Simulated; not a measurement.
## Current across vacuum gaps: Pt(111) / 4.75 Å vacuum / Pt(111) and others

The cell holds 22 atoms: 22 Pt. Cell: a = 2.773 Å, b = 2.773 Å, c = 64.035 Å, α = 90.0°, β = 90.0°, γ = 120.0°. It derives from Pt. Regions: left lead, 11 atoms (11 Pt); right lead, 11 atoms (11 Pt). Vacuum lies along c.

```yaml
method: plane-wave DFT, LDA, PAW files; density and current solved under bias between two reservoirs (Landauer), atoms on ideal sites; PAW set soft_1
program: unnamed code
settings_of_one_run: cutoff 420 eV, 8×8×1 k-mesh, Fermi-Dirac occupations, smearing width 0.1 eV, left face Pt(111), right face Pt(111), gap 4.75 A, plane to plane, PAW set soft 1
cost: 3 runs, 9 min in all on 4 threads of Intel Xeon Platinum 8488C (Sapphire Rapids), shared host (the runs of this entry)
notes: The program’s warnings: xc potential rough in thin density. Spin-orbit coupling is left out, which matters for Pt.
i_v_at_0p6_v_gap_3p25_a: 0.5822 G0 per cell
i_v_at_0p6_v_gap_4p75_a: 0.06322 G0 per cell
i_v_at_0p6_v_gap_6p5_a: 0.001310 G0 per cell
decay_constant_beta_over_all_gaps: 1.89 Å⁻¹
decay_constant_beta_between_the_two_widest_gaps: 2.22 Å⁻¹
apparent_barrier_2beta_2_8m_from_the_widest_gaps: 4.67 eV
```

Between the two widest gaps the current (at 0.6 V) falls by a factor of 9.2 per ångström (β = 2.2 Å⁻¹), an apparent barrier of 4.7 eV. The gaps are counted from plane to plane of nuclei.

[Logs are printed without paths, hosts, clocks, repeated set-up lines and the standing remarks that a program may print on its own settings, such as how far it seeks lower states.]

[Hosts, paths, dates, database ids (printed as entryN), source tags and the programs' standing remarks are cut or masked in the printed files.]
